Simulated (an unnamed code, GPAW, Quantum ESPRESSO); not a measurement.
# PdCoO2: valence-band photoemission, part 7 of 8

Aim: the valence spectrum of PdCoO2 from He I to hard X-rays, and which orbitals make each feature. Spin–orbit coupling is left out of the bands throughout.

unnamed code, Quantum ESPRESSO 7.5 and GPAW 26.7.0; DFT, LDA, plane-wave PAW, default files, scalar-relativistic (the session's first sound run).

So far. Step 5 (Quantum ESPRESSO: self-consistent run): The run ends at a pressure of -14.43 GPa, with forces up to 0.52 eV/Å. Step 8 (Quantum ESPRESSO: bands): Of the bands kept, 2 cross the Fermi level on this path, both spins counted.

### 9. The same cell in GPAW

This step: DFT, LDA, PAW datasets of GPAW, plane waves, scalar-relativistic (GPAW 26.7.0).

GPAW, with its own PAW datasets and plane waves, is a further check on the main run's cell.

run.py

```python
import json
import numpy as np
from ase import Atoms
from ase.parallel import paropen
from gpaw import GPAW, PW, FermiDirac, Mixer, MixerDif, setup_paths

atoms = Atoms(['Pd', 'Co', 'O', 'O'],
              cell=[[1.4225, 0.82128, 5.96], [-1.4225, 0.82128, 5.96], [0.0, -1.642561, 5.96]],
              scaled_positions=[[0.0, 0.0, 0.0], [0.5, 0.5, 0.5], [0.88785, 0.88785, 0.88785], [0.11215, 0.11215, 0.11215]],
              pbc=(True, True, True),
              magmoms=[0.0, 2.0, 0.0, 0.0])
params = dict(mode=PW(500),
              xc='LDA',
              kpts={'size': (10, 10, 10), 'gamma': True},
              occupations=FermiDirac(0.02),
              nbands=-12,
              maxiter=200,
              txt='gs.txt',
              mixer=MixerDif(0.05, 8, 80))
atoms.calc = calc = GPAW(**params)
atoms.get_potential_energy()
ef = calc.get_fermi_level()
nk, ns = len(calc.get_ibz_k_points()), calc.get_number_of_spins()
out = dict(free=atoms.get_potential_energy(force_consistent=True), ef=ef, nel=calc.get_number_of_electrons(), cell=atoms.cell[:], frac=atoms.get_scaled_positions(wrap=False),
           eig=[[calc.get_eigenvalues(k, s) for k in range(nk)] for s in range(ns)], forces=atoms.get_forces(apply_constraint=False), moments=atoms.get_magnetic_moments())
dense = calc.fixed_density(kpts={'size': (16, 16, 16), 'gamma': True}, txt='dos.txt')
out['eig_dense'] = [[dense.get_eigenvalues(k, s) for k in range(len(dense.get_ibz_k_points()))] for s in range(ns)]
dos = dense.dos(shift_fermi_level=False)
e = ef + np.arange(-30, 12, 0.05)
out['e'], out['dos'] = e - ef, dos.raw_dos(e, width=0.1)
kpts = [[0.0, 0.0, 0.0], [0.041667, 0.041667, 0.041667], [0.083333, 0.083333, 0.083333], [0.125, 0.125, 0.125], ..., [0.0, 0.0, 0.0]]  # list cut here
bands = calc.fixed_density(kpts=kpts, symmetry='off', txt='bands.txt', convergence={'bands': -3})
out['band_e'] = [[bands.get_eigenvalues(k, s) for k in range(len(kpts))] for s in range(ns)]
with paropen('out.json', 'w') as f:
    json.dump(out, f, default=lambda a: a.tolist())
```

The run is started by

```console
$ OMP_NUM_THREADS=1 mpirun -n 4 gpaw python run.py > run.log
```

Output:

```text
__  _  _
 | _ |_)|_||  |
 |__||  | ||/\| - 26.7.0

units:  Angstrom and eV
cores:  4
OpenMP: True

Versions:

Paths:

Git-hashes:

OMP_NUM_THREADS: 1

Environment variables:
  GPAW_CPUPY:          False
  GPAW_DEBUG:          False
  GPAW_MPI_BACKEND:    cgpaw
  GPAW_MPI_OPTIONS:    None
  GPAW_NO_C_EXTENSION: False
  GPAW_NO_GPU_MPI:     False
  GPAW_TRACE:          False
  GPAW_USE_GPUS:       False

Input parameters:
  mode=PW(ecut=500.0),
  kpts=MonkhorstPack(size=(10, 10, 10), gamma=True),
  maxiter=200,
  mixer=Pulay(name='pulay', nmaxold=8, beta=0.05, weight=80, sigma=0.015, g_ss=None),
  nbands=-12,
  occupations=Occupations(name='fermi-dirac', width=0.02, fixmagmom=False),
  xc=XC(name='LDA')

Diagonalizing LCAO Hamiltonian
Converting LCAO to pw mode

       O

       Co

       O

       Pd

Atoms  # Å, Bohr magnetons
|   | symbol |         x |         y |         z |    initial magnetic moments |
|---|--------|-----------|-----------|-----------|-----------------------------|
| 0 |     Pd |  0.000000 |  0.000000 |  0.000000 | ( 0.0000,  0.0000,  0.0000) |
| 1 |     Co |  0.000000 | -0.000000 |  8.940000 | ( 0.0000,  0.0000,  2.0000) |
| 2 |      O |  0.000000 | -0.000001 | 15.874758 | ( 0.0000,  0.0000,  0.0000) |
| 3 |      O | -0.000000 | -0.000000 |  2.005242 | ( 0.0000,  0.0000,  0.0000) |

Unit cell  # Å
| periodic |         x |         y |        z |  lengths |    angles |
|----------|-----------|-----------|----------|----------|-----------|
|      yes |  1.422500 |  0.821280 | 5.960000 | 6.182201 | 26.605443 |
|      yes | -1.422500 |  0.821280 | 5.960000 | 6.182201 | 26.605443 |
|      yes |  0.000000 | -1.642561 | 5.960000 | 6.182201 | 26.605454 |

Number of symmetries: 4
Symmetry operations  # r_c * U_cc + t_c -> r_c
|   | kind |            matrix            |
|---|------|------------------------------|
| 0 |  E   |  1, 0, 0,  0, 1, 0,  0, 0, 1 |
| 1 |  σ   |  0, 1, 0,  1, 0, 0,  0, 0, 1 |
| 2 |  C2  |  0,-1, 0, -1, 0, 0,  0, 0,-1 |
| 3 |  i   | -1, 0, 0,  0,-1, 0,  0, 0,-1 |

BZ-sampling:
  Number of BZ points: 1000
  Number of IBZ points: 282

  Monkhorst-Pack size: [10, 10, 10]
  Monkhorst-Pack shift: [0.05, 0.05, 0.05]

K-points  # in reciprocal-cell coordinates
|     |                                coordinates |     weight |
|-----|--------------------------------------------|------------|
|   0 | (  0.00000000,   0.00000000,   0.00000000) | 0.00100000 |
|   1 | (  0.00000000,   0.00000000,   0.10000000) | 0.00200000 |
|   2 | (  0.00000000,   0.00000000,   0.20000000) | 0.00200000 |
|   3 | (  0.00000000,   0.00000000,   0.30000000) | 0.00200000 |
|   4 | (  0.00000000,   0.00000000,   0.40000000) | 0.00200000 |
|   5 | (  0.00000000,   0.00000000,   0.50000000) | 0.00100000 |
|   6 | (  0.10000000,  -0.10000000,   0.00000000) | 0.00200000 |
|   7 | (  0.10000000,  -0.10000000,   0.10000000) | 0.00400000 |
|   8 | (  0.10000000,  -0.10000000,   0.20000000) | 0.00400000 |
|   9 | (  0.10000000,  -0.10000000,   0.30000000) | 0.00400000 |
| ... |                                            |            |
| 281 | (  0.50000000,   0.50000000,   0.50000000) | 0.00100000 |

Plane wave coefficients: 1074
Cutoff: 500.0 eV

Spin-components: 2 (collinear spins)
Bands:           31
Projectors:      22
Spin-degeneracy: 1
Datatype:        complex128

  Storage: CPU
  Wave functions: 297_927_360 bytes (74_481_840 per core)
  Projectors: 144_158_400 bytes (36_039_600 per core)

Parallelization:
  kpt:    4
  domain: 1
  band:   1

Density:
  Valence electrons: 37.0
  Components: 2
  Grid points: [32 32 32]
  Charge: 0.0  # |e|

Potential:
  Grid points: [32 32 32]

species:
  Pd:
    name:    Palladium
    Z:       46.0
    valence: 16
    core:    30
    charge:  0.0  # [|e|]
    file:    Pd.LDA.gz
    compensation charges:
      type: gauss
      rc: 0.38  # [Å]
      lmax: 2
    cutoffs:
      filter: 2.38  # [Å]
      core: 2.28  # [Å]
    projectors
    | kind |    occ | energy [eV] | rcut [Å] |
    |------|--------|-------------|----------|
    |   5s |  0.000 |      -3.604 |    1.228 |
    |   4p |  6.000 |     -51.371 |    1.360 |
    |   5p |  0.000 |      -0.356 |    1.360 |
    |   4d | 10.000 |      -4.308 |    1.228 |
    |    s |        |      23.607 |    1.228 |
    |    d |        |      22.904 |    1.228 |

    Using partial waves for Pd as LCAO basis

  Co:
    name:    Cobalt
    Z:       27.0
    valence: 9
    core:    18
    charge:  0.0  # [|e|]
    file:    Co.LDA.gz
    compensation charges:
      type: gauss
      rc: 0.32  # [Å]
      lmax: 2
    cutoffs:
      filter: 1.87  # [Å]
      core: 2.55  # [Å]
    projectors
    | kind |    occ | energy [eV] | rcut [Å] |
    |------|--------|-------------|----------|
    |   4s |  2.000 |      -5.672 |    1.005 |
    |   4p |  0.000 |      -1.387 |    1.058 |
    |   3d |  7.000 |      -8.461 |    1.005 |
    |    s |        |      21.539 |    1.005 |
    |    p |        |      25.825 |    1.058 |
    |    d |        |      18.750 |    1.005 |

    Using partial waves for Co as LCAO basis

  O:
    name:    Oxygen
    Z:       8.0
    valence: 6
    core:    2
    charge:  0.0  # [|e|]
    file:    O.LDA.gz
    compensation charges:
      type: gauss
      rc: 0.21  # [Å]
      lmax: 2
    cutoffs:
      filter: 1.17  # [Å]
      core: 0.83  # [Å]
    projectors
    | kind |    occ | energy [eV] | rcut [Å] |
    |------|--------|-------------|----------|
    |   2s |  2.000 |     -23.752 |    0.688 |
    |   2p |  4.000 |      -9.195 |    0.598 |
    |    s |        |       3.459 |    0.688 |
    |    p |        |      18.016 |    0.598 |
    |    d |        |       0.000 |    0.619 |

    Using partial waves for O as LCAO basis

Reference energy: -178992.160938  # eV

eigensolver:
  PPCG
  Converge bands: occupied
  niter=2

density mixing:
  Pulay-Mixer
  Linear mixing parameters: 0.05
  Old densities: 8
  Fourier metric: weight=80, sigma=0.015

occupation numbers:
  Fermi-Dirac:
    width: 0.0200  # eV

poisson solver:
  ecut: 4000.0  # eV

xc functional:
  name: None

convergence criteria:
- Maximum [total energy] change in last 3 cyles: 0.0005 eV / valence electron
- Maximum integral of absolute [dens]ity change: 0.0001 electrons / valence electron
- Maximum integral of absolute [eigenst]ate change: 4e-08 eV^2 / valence electron
maximum number of iterations: 200

SCF iterations
|iter     |      energy | eigst |  dens |  magmom |
|---------|-------------|-------|-------|---------|
|iter:   1|  -42.729378 | +0.24 |       |  +2.0008|
|iter:   2|  -31.820959 | -0.93 | -0.51 |  +1.9076|
|iter:   3|  -29.986749 | -1.93 | -0.93 |  +1.8918|
|iter:   4|  -29.289759 | -1.73 | -0.97 |  +1.7231|
|iter:   5|  -29.045338 | -2.17 | -1.05 |  +1.5303|
|iter:   6|  -29.092586 | -3.14 | -1.24 |  +1.3624|
|iter:   7|  -29.096243 | -2.40 | -1.29 |  +0.6884|
|iter:   8|  -29.115966 | -3.95 | -1.58 |  +0.7159|
|iter:   9|  -29.229076 | -3.17 | -1.54 |  +0.3935|
|iter:  10|  -29.167228 | -2.81 | -1.61 |  +0.2035|
|iter:  11|  -29.158638 | -3.20 | -1.98 |  +0.2385|
|iter:  12|  -29.174070c| -4.08 | -1.98 |  +0.1362|
|iter:  13|  -29.174339c| -3.64 | -2.04 |  +0.0072|
|iter:  14|  -29.174974c| -5.00 | -2.49 |  -0.0036|
|iter:  15|  -29.174505c| -5.07 | -2.38 |  +0.0253|
|iter:  16|  -29.174417c| -5.47 | -2.77 |  +0.0344|
|iter:  17|  -29.174480c| -5.85 | -2.97 |  +0.0203|
|iter:  18|  -29.174556c| -5.92 | -2.92 |  +0.0316|
|iter:  19|  -29.174557c| -7.75c| -3.38 |  +0.0312|
|iter:  20|  -29.174564c| -7.85c| -3.40 |  +0.0300|
|iter:  21|  -29.174586c| -6.70 | -3.45 |  +0.0218|
|iter:  22|  -29.174588c| -7.68c| -3.65 |  +0.0207|
|iter:  23|  -29.174595c| -6.98 | -3.72 |  +0.0129|
|iter:  24|  -29.174596c| -8.07c| -3.85 |  +0.0120|
|iter:  25|  -29.174596c| -8.00c| -3.87 |  +0.0099|
|iter:  26|  -29.174597c| -7.80c| -3.89 |  +0.0085|
|iter:  27|  -29.174598c| -7.65c| -3.91 |  +0.0062|
|iter:  28|  -29.174600c| -8.11c| -3.98 |  +0.0041|
|iter:  29|  -29.174600c| -7.54c| -4.12c|  +0.0031|

Converged in 29 steps
Energy contributions relative to reference atoms: (reference = -178992.160938)

Energy contributions:
  Kinetic:           8.808861
  Coulomb:         -12.954293
  Zero:             -0.053444
  External:          0.000000
  Xc:              -24.973824
  Entropy:          -0.003802
  Spinorbit:         0.000000
  ----------------------------
  Free energy:     -29.176501
  Extrapolated:    -29.174600

dipole moment: (0.000000, 0.000003, -53.443584)  # |e|*Ang

Total magnetic moment: (0.000000, 0.000000, 0.003114)

Local magnetic moments
|        x |        y |        z |
|----------|----------|----------|
| 0.000000 | 0.000000 | 0.002161 |  # Pd   0
| 0.000000 | 0.000000 | 0.000027 |  # Co   1
| 0.000000 | 0.000000 | 0.000451 |  # O    2
| 0.000000 | 0.000000 | 0.000451 |  # O    3

Fermi level: 7.826
Eigenvalues  # (at kpt = [0.000, 0.000, 0.000])
| band index |      eig [eV] | occ [0-1] |      eig [eV] | occ [0-1] |
|------------|---------------|-----------|---------------|-----------|
|          0 |       -42.641 |     1.000 |       -42.640 |     1.000 |
|        ... |               |           |               |           |
|         11 |         5.053 |     1.000 |         5.054 |     1.000 |
|         12 |         5.297 |     1.000 |         5.299 |     1.000 |
|         13 |         5.298 |     1.000 |         5.299 |     1.000 |
|         14 |         6.210 |     1.000 |         6.210 |     1.000 |
|         15 |         6.211 |     1.000 |         6.212 |     1.000 |
|         16 |         6.419 |     1.000 |         6.419 |     1.000 |
|         17 |         6.425 |     1.000 |         6.425 |     1.000 |
|         18 |         6.899 |     1.000 |         6.899 |     1.000 |
|         19 |         9.842 |     0.000 |         9.842 |     0.000 |
|         20 |         9.842 |     0.000 |         9.842 |     0.000 |
|         21 |        10.653 |     0.000 |        10.654 |     0.000 |
|         22 |        14.065 |     0.000 |        14.066 |     0.000 |
|         23 |        16.901 |     0.000 |        16.901 |     0.000 |
|         24 |        19.828 |     0.000 |        19.828 |     0.000 |
|         25 |        25.206 |     0.000 |        25.207 |     0.000 |
|         26 |        25.399 |     0.000 |        25.399 |     0.000 |
|        ... |               |           |               |           |
|         30 |        29.128 |     0.000 |        29.128 |     0.000 |

No gap
No difference between direct/indirect transitions

Forces  # eV/Ang
|       x |        y |        z |
|---------|----------|----------|
| 0.00000 |  0.00000 |  0.00000 |  # Pd   0
| 0.00000 |  0.00000 | -0.00000 |  # Co   1
| 0.00000 | -0.00572 | -0.27484 |  # O    2
| 0.00000 |  0.00572 |  0.27484 |  # O    3

  Forces:   0.289  #

Max RSS: 844.602  # MiB
```

Numbers from this step:

```yaml
free_energy: -29.18 eV
fermi_energy: 7.826 eV
site_moments: 0.002, 0, 0, 0 μB
absolute_magnetization: 0 μB
dos_at_the_fermi_level: 0.256 states/eV/cell
```

Electronic bands along the path, in eV, zero at the Fermi level; # counts the bands kept:

```tsv
point	up #12	up #13	up #14	up #15	down #12	down #13	down #14	down #15
Γ	-1.41	-1.40	-0.93	2.02	-1.41	-1.40	-0.93	2.02
halfway	-1.08	-1.08	-0.62	1.87	-1.08	-1.08	-0.62	1.87
T	-0.73	-0.73	-0.43	1.71	-0.72	-0.72	-0.43	1.71
halfway	-0.86	-0.64	-0.44	0.83	-0.86	-0.64	-0.44	0.83
H2	-1.05	-0.57	0.46	1.24	-1.05	-0.57	0.46	1.24
jump to H0	-1.05	-0.57	0.46	1.23	-1.05	-0.57	0.46	1.23
halfway	-0.95	-0.50	0.57	1.24	-0.95	-0.50	0.57	1.24
L	-0.61	-0.32	0.77	1.25	-0.61	-0.32	0.77	1.25
halfway	-1.13	-0.64	-0.58	1.18	-1.13	-0.64	-0.58	1.18
Γ	-1.41	-1.40	-0.93	2.02	-1.41	-1.40	-0.93	2.02
halfway	-0.73	-0.54	-0.42	1.20	-0.73	-0.54	-0.42	1.20
S0	-1.05	-0.55	0.45	1.25	-1.05	-0.55	0.45	1.25
jump to S2	-1.05	-0.55	0.44	1.25	-1.05	-0.55	0.44	1.25
halfway	-0.80	-0.77	0.28	1.58	-0.80	-0.77	0.29	1.58
F	-0.68	-0.32	0.11	1.89	-0.68	-0.32	0.11	1.89
halfway	-1.05	-0.75	-0.49	0.72	-1.05	-0.75	-0.49	0.72
Γ	-1.41	-1.40	-0.93	2.02	-1.41	-1.40	-0.93	2.02
```

The DOS has structure finer than the step of the table below, so its rows give means over 0.5 eV, whole bins alone (the curve runs from -21.9 to 7.95 eV). Peaks (eV: height): -18.85: 6.88, -5.65: 4.74, -4.95: 3.74, -2.15: 5.29, -1.55: 6.45, -0.75: 8.89, 1.55: 5.03.

Table of DOS by E, zero at the Fermi level; means over each step:

```tsv
E (eV)	DOS (states/eV/cell)
-21.5	0
-21.0	0.00710
-20.5	0.498
-20.0	0.828
-19.5	1.32
-19.0	4.60
-18.5	0.738
-18.0	0
-17.5	0
-17.0	0
-16.5	0
-16.0	0
-15.5	0
-15.0	0
-14.5	0
-14.0	0
-13.5	0
-13.0	0
-12.5	0
-12.0	0
-11.5	0
-11.0	0
-10.5	0
-10.0	0
-9.5	0
-9.0	1.0e-4
-8.5	0.147
-8.0	1.41
-7.5	2.90
-7.0	2.63
-6.5	2.08
-6.0	3.45
-5.5	3.27
-5.0	3.27
-4.5	2.95
-4.0	2.80
-3.5	2.26
-3.0	1.36
-2.5	3.12
-2.0	4.59
-1.5	5.11
-1.0	6.18
-0.5	6.05
0.0	0.918
0.5	1.91
1.0	2.11
1.5	4.55
2.0	0.913
2.5	7.0e-4
3.0	0.158
3.5	1.08
4.0	1.67
4.5	0.461
5.0	0.255
5.5	0.219
6.0	0.196
6.5	0.211
7.0	0.217
7.5	0.244
```

(Continued in part 8 of 8.)

[Logs are printed without paths, hosts, clocks, repeated set-up lines and the standing remarks that a program may print on its own settings, such as how far it seeks lower states.]

[Hosts, paths, dates, database ids (printed as entryN), source tags and the programs' standing remarks are cut or masked in the printed files.]

[Maps of the electrostatic potential energy from the unnamed code leave out the sawtooth potential of an applied field or a dipole correction, so their vacuum need not be flat; work functions include it.]

[Peak lists hold at most the 14 tallest peaks of each spectrum; further lines can be left out.]
